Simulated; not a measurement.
# A breaking trace: apex to apex contact, between Al (111) faces with pyramids, part 2 of 8

Aim: conductance and force as the electrodes are drawn apart.

DFT PBE, plane waves, PAW; relaxation of a junction, electrodes held but for their tips (the session's first sound run).

So far. Step 2 (Relaxing the junction, displacement 0 Å): The largest force component on a free atom ends at 0.034 eV/Å, under the limit of 0.05. The apex atoms end 2.97 Å apart.

### Step 3. Transmission, displacement 0 Å

This step: DFT PBE, plane waves, PAW; transmission of a junction between electrodes.

The cell is now read as a scatterer between two semi-infinite leads, named by two sites one period apart. The scattering states in its self-consistent potential are matched to the leads' states at each energy. A mesh across the current samples the surface zone of the faces.

input.yaml

```yaml
crystal:
  lattice:
    - [8.570134188, 0.0, 0.0]
    - [4.285067094, 7.4219539206, 0.0]
    - [0.0, 0.0, 23.2369467319]
  atoms:
    - { symbol: Al, position: [0.722222222, 0.722222222, 0.0] }
    - { symbol: Al, position: [0.722222222, 0.055555556, 0.0] }
    - { symbol: Al, position: [0.722222222, 0.388888889, 0.0] }
    - { symbol: Al, position: [0.055555556, 0.722222222, 0.0] }
    - { symbol: Al, position: [0.0555555557, 0.0555555557, 0.0] }
    - { symbol: Al, position: [0.0555555557, 0.3888888887, 0.0] }
    - { symbol: Al, position: [0.388888889, 0.722222222, 0.0] }
    - { symbol: Al, position: [0.3888888887, 0.0555555557, 0.0] }
    - { symbol: Al, position: [0.388888889, 0.388888889, 0.0] }
    - { symbol: Al, position: [0.8333333333, 0.8333333333, 0.100378725] }
    - { symbol: Al, position: [0.833333333, 0.166666667, 0.100378725] }
    - { symbol: Al, position: [0.833333333, 0.5, 0.100378725] }
    - { symbol: Al, position: [0.166666667, 0.833333333, 0.100378725] }
    - { symbol: Al, position: [0.1666666667, 0.1666666667, 0.100378725] }
    - { symbol: Al, position: [0.166666667, 0.5, 0.100378725] }
    - { symbol: Al, position: [0.5, 0.833333333, 0.100378725] }
    - { symbol: Al, position: [0.5, 0.166666667, 0.100378725] }
    - { symbol: Al, position: [0.5, 0.5, 0.100378725] }
    - { symbol: Al, position: [0.9444444443, 0.9444444443, 0.20075745] }
    - { symbol: Al, position: [0.944444444, 0.277777778, 0.20075745] }
    - { symbol: Al, position: [0.9444444443, 0.6111111113, 0.20075745] }
    - { symbol: Al, position: [0.277777778, 0.944444444, 0.20075745] }
    - { symbol: Al, position: [0.277777778, 0.277777778, 0.20075745] }
    - { symbol: Al, position: [0.277777778, 0.611111111, 0.20075745] }
    - { symbol: Al, position: [0.6111111113, 0.9444444443, 0.20075745] }
    - { symbol: Al, position: [0.611111111, 0.277777778, 0.20075745] }
    - { symbol: Al, position: [0.611111111, 0.611111111, 0.20075745] }
    - { symbol: Al, position: [0.3885010671, 0.3885010671, 0.2944783691] }
    - { symbol: Al, position: [0.7229978659, 0.3885010671, 0.2944783691] }
    - { symbol: Al, position: [0.3885010671, 0.7229978659, 0.2944783691] }
    - { symbol: Al, position: [0.5, 0.5, 0.3859564796] }
    - { symbol: Al, position: [0.5, 0.5, 0.5136647954] }
    - { symbol: Al, position: [0.6114989329, 0.6114989329, 0.6051429059] }
    - { symbol: Al, position: [0.2770021341, 0.6114989329, 0.6051429059] }
    - { symbol: Al, position: [0.6114989329, 0.2770021341, 0.6051429059] }
    - { symbol: Al, position: [0.388888889, 0.388888889, 0.698863825] }
    - { symbol: Al, position: [0.388888889, 0.722222222, 0.698863825] }
    - { symbol: Al, position: [0.3888888887, 0.0555555557, 0.698863825] }
    - { symbol: Al, position: [0.722222222, 0.388888889, 0.698863825] }
    - { symbol: Al, position: [0.722222222, 0.722222222, 0.698863825] }
    - { symbol: Al, position: [0.722222222, 0.055555556, 0.698863825] }
    - { symbol: Al, position: [0.0555555557, 0.3888888887, 0.698863825] }
    - { symbol: Al, position: [0.055555556, 0.722222222, 0.698863825] }
    - { symbol: Al, position: [0.0555555557, 0.0555555557, 0.698863825] }
    - { symbol: Al, position: [0.5, 0.5, 0.79924255] }
    - { symbol: Al, position: [0.5, 0.833333333, 0.79924255] }
    - { symbol: Al, position: [0.5, 0.166666667, 0.79924255] }
    - { symbol: Al, position: [0.833333333, 0.5, 0.79924255] }
    - { symbol: Al, position: [0.8333333333, 0.8333333333, 0.79924255] }
    - { symbol: Al, position: [0.833333333, 0.166666667, 0.79924255] }
    - { symbol: Al, position: [0.166666667, 0.5, 0.79924255] }
    - { symbol: Al, position: [0.166666667, 0.833333333, 0.79924255] }
    - { symbol: Al, position: [0.1666666667, 0.1666666667, 0.79924255] }
    - { symbol: Al, position: [0.611111111, 0.611111111, 0.899621275] }
    - { symbol: Al, position: [0.6111111113, 0.9444444443, 0.899621275] }
    - { symbol: Al, position: [0.611111111, 0.277777778, 0.899621275] }
    - { symbol: Al, position: [0.9444444443, 0.6111111113, 0.899621275] }
    - { symbol: Al, position: [0.9444444443, 0.9444444443, 0.899621275] }
    - { symbol: Al, position: [0.944444444, 0.277777778, 0.899621275] }
    - { symbol: Al, position: [0.277777778, 0.611111111, 0.899621275] }
    - { symbol: Al, position: [0.277777778, 0.944444444, 0.899621275] }
    - { symbol: Al, position: [0.277777778, 0.277777778, 0.899621275] }
kpoints:
  mp_grid: { grid: [4, 4, 1] }
scf:
  occupations: { method: fermi_dirac, width: 0.1 }
hamiltonian:
  xc: pbe
output:
  transmission:
    leads: [[53, 0]]
    e_range: [-0.42, 0.42]
    de: 0.035
    kmesh: [4, 4]
  write_potential: true
  write_density: true
  volumetric_format: npy
```

Launch:

```
dft run input.yaml --threads 16 --pin off --max-ram 61440MiB --backend cuda --events-out ev --progress --plain --runs-dir out --max-vram 78GiB
```

Numbers of over 12 decimals in the logs are rounded to 6 here.

What it wrote:

```text
[...]
Crystal: 62 atoms, lattice volume = 1478.036 Å³
Basis set: ecut = 420 eV, 28955 PW (Γ)
Bands: 155, of which v1, the nominal top of the filled ones, is band 93 counted from 1 (92 counted from 0)
Symmetry: 12 space group operations
[...]
k-points: 4 of 16
[...]
SCF iter   1: F=—  HF=-33315.625078 eV  |F-HF|=—  |Δ(HF+E_count)|=         —  Δρ=2.03e-3  dr2=8.83e-1  ethr=1.77e-3  ⟨swp⟩=8.5  Hψ=3614  notcnv=0  defer=13
[...]
SCF iter   7: F=-33315.589575 eV  HF=-33315.589575 eV  |F-HF|=7.73e-9  |Δ(HF+E_count)|=   1.16e-7  Δρ=9.01e-7  dr2=2.15e-8  ethr=5.38e-11  ⟨swp⟩=22.2  Hψ=2739  notcnv=0
SCF 1 converged in 7 iterations: F = -33315.589575 eV  dr2 = 2.15e-8
[...]
transmission: 23 of 116 steps passed
transmission: 29 of 116 steps passed
[...]
transmission: 116 of 116 steps passed
[...]
SCF converged after 7 iterations
[...]
--- Transmission ---
  basis      : 559 plane waves across, 29 finite elements along
  points     : 4, standing for a mesh of 4 x 4
  on the GPU : 4 of these points
  filling    : by the input's occupations and mesh, since the crystals that have channels conduct as metals do. If one of these is a semiconductor, that mesh has misplaced its level
  energies   : 25 from -0.420000 to 0.420000 eV about the Fermi level, 0.035000 eV apart; the leads are filled to 0.000000 eV, and channels, transmission and decay are at 0.000000 eV
  crystal 0  : Al9, at the sites [53, 0], period 2.3325 Å, over 13.99 Å; its Hamiltonian steps by up to 42.3 meV: too much for a lead, lay more layers or, if its atoms are ordered, name the step of that order
    offset         : up to 0.0000 Å between an atom of the period and one for which it stands
    filled         : 13.3 meV over the level at which it is neutral
    channels       : 1.168750e1 a spin
    conductance    : 1.4632e15 S/m² at 300 K; may be off by some 0.0 % by where its bands' edges are placed, 37.3 % from the k-mesh, 0.0 % from the distance to neutral
  junction   : crystal 0 to crystal 0, -0.47 to 20.44 Å
    transmission   : 9.673364e-1 a spin
    conductance    : 1.1807e14 S/m² at 300 K (9.8318e13 on every other point, 1.1650e14 on every other energy)
    error estimate : 1.3 % from the energy spacing and 2.5 % from band edges of the leads and from resonances (wavevectors taken as independent; lower de), 27.2 % from the k-mesh, 18.1 % from the steps of its leads' Hamiltonians or their offsets (lay more layers), 0.1 % from the distance to neutral
    resistance     : 7.7863e-3 Ω µm² beyond half of each lead's own
```

Run time: 38 s. Hardware: 1 × NVIDIA GB200 with 16 threads of Arm Neoverse V2, shared host; peak memory 4.7 GiB.

This step gave:

* energy at zero smearing: -33315.1592 eV
* transmission at the energy nearest the Fermi level, one spin: 0.9673
* step of the lead's Hamiltonian: 42.3 meV
* conductance of the junction: 0.9693 G₀
* conductance of the bulk lead, a 3×3 cell, mean over the mesh: 12.01 G₀
* channels of the bulk lead, one spin, mean over the mesh: 11.69

Table of transmission, one spin by energy, zero at the Fermi level:

```
energy (eV)  transmission, one spin
     -0.420                   0.904
     -0.385                   0.914
     -0.350                   0.919
     -0.315                   0.924
     -0.245                   0.942
     -0.210                   0.983
     -0.175                   0.976
     -0.140                    1.00
     -0.105                    1.09
     -0.070                   0.985
     -0.035                   0.945
      0.000                   0.967
      0.035                   0.973
      0.070                   0.993
      0.105                    1.01
      0.140                    1.03
      0.175                    1.05
      0.210                    1.07
      0.245                    1.07
      0.315                    1.09
      0.350                    1.08
      0.385                    1.07
      0.420                    1.08
```

The open channels of the lead, one spin by energy, zero at the Fermi level:

```
energy (eV)  open channels of the lead, one spin
     -0.420                                 10.9
     -0.385                                 10.9
     -0.350                                 10.9
     -0.315                                 10.9
     -0.280                                 11.7
     -0.245                                 12.4
     -0.210                                 12.1
     -0.175                                 12.4
     -0.140                                 12.4
     -0.105                                 11.7
     -0.070                                 12.1
     -0.035                                 12.1
      0.000                                 11.7
      0.035                                 12.1
      0.070                                 12.1
      0.105                                 12.1
      0.140                                 11.3
      0.175                                 11.3
      0.210                                 12.4
      0.245                                 12.4
      0.280                                 12.8
      0.315                                 12.1
      0.350                                 12.1
      0.385                                 12.1
      0.420                                 12.3
```

The planar mean of the electrostatic potential energy, less the Fermi level by z:

```
z (Å)  planar mean of the electrostatic potential energy, less the Fermi level (eV)
  0.0                                                                         -7.39
  0.5                                                                         -5.91
  1.0                                                                        -0.997
  1.5                                                                         -2.50
  2.0                                                                         -6.88
  2.5                                                                         -7.30
  3.0                                                                         -4.44
  3.5                                                                        -0.836
  4.0                                                                         -4.47
  4.5                                                                         -7.27
  5.0                                                                         -6.79
  5.5                                                                         -2.19
  6.0                                                                         0.699
  6.5                                                                         0.123
  7.0                                                                         0.113
  7.5                                                                          1.15
  8.0                                                                          2.85
  8.5                                                                          2.82
  9.0                                                                          2.74
  9.5                                                                          2.92
 10.0                                                                          3.62
 10.5                                                                          3.84
 11.0                                                                          3.50
 11.5                                                                          2.82
 12.0                                                                          2.75
 12.5                                                                          2.85
 13.0                                                                          2.68
 13.5                                                                         0.863
 14.0                                                                        0.0787
 14.5                                                                         0.160
 15.0                                                                         0.479
 15.5                                                                         -3.43
 16.0                                                                         -7.15
 16.5                                                                         -7.00
 17.0                                                                         -3.34
 17.5                                                                        -0.719
 18.0                                                                         -5.51
 18.5                                                                         -7.37
 19.0                                                                         -6.52
 19.5                                                                         -1.66
 20.0                                                                         -1.78
 20.5                                                                         -6.69
 21.0                                                                         -7.35
 21.5                                                                         -5.30
 22.0                                                                        -0.887
 22.5                                                                         -3.66
 23.0                                                                         -7.19
```

By hand: the program gives 1.1807 × 10^14 S/m² over the cell's cross-section of 63.61 Å² = 6.361 × 10^-19 m², so one cell conducts 7.510 × 10^-5 S. Divided by G0 = 2e²/h = 7.748 × 10^-5 S this is 0.969 G0, a resistance of 13.3 kΩ.

The conductance is 0.969 G₀. The lead's Hamiltonian steps by 42.3 meV, which the program calls too much for a lead. The largest term of the program's error estimate is 27 %, from the k-mesh.

(Part 2 of 8 ends here.)

[Logs are printed without paths, hosts, clocks, repeated set-up lines and the standing remarks that a program may print on its own settings, such as how far it seeks lower states.]

[Hosts, paths, dates, database ids (printed as entryN), source tags and the programs' standing remarks are cut or masked in the printed files.]
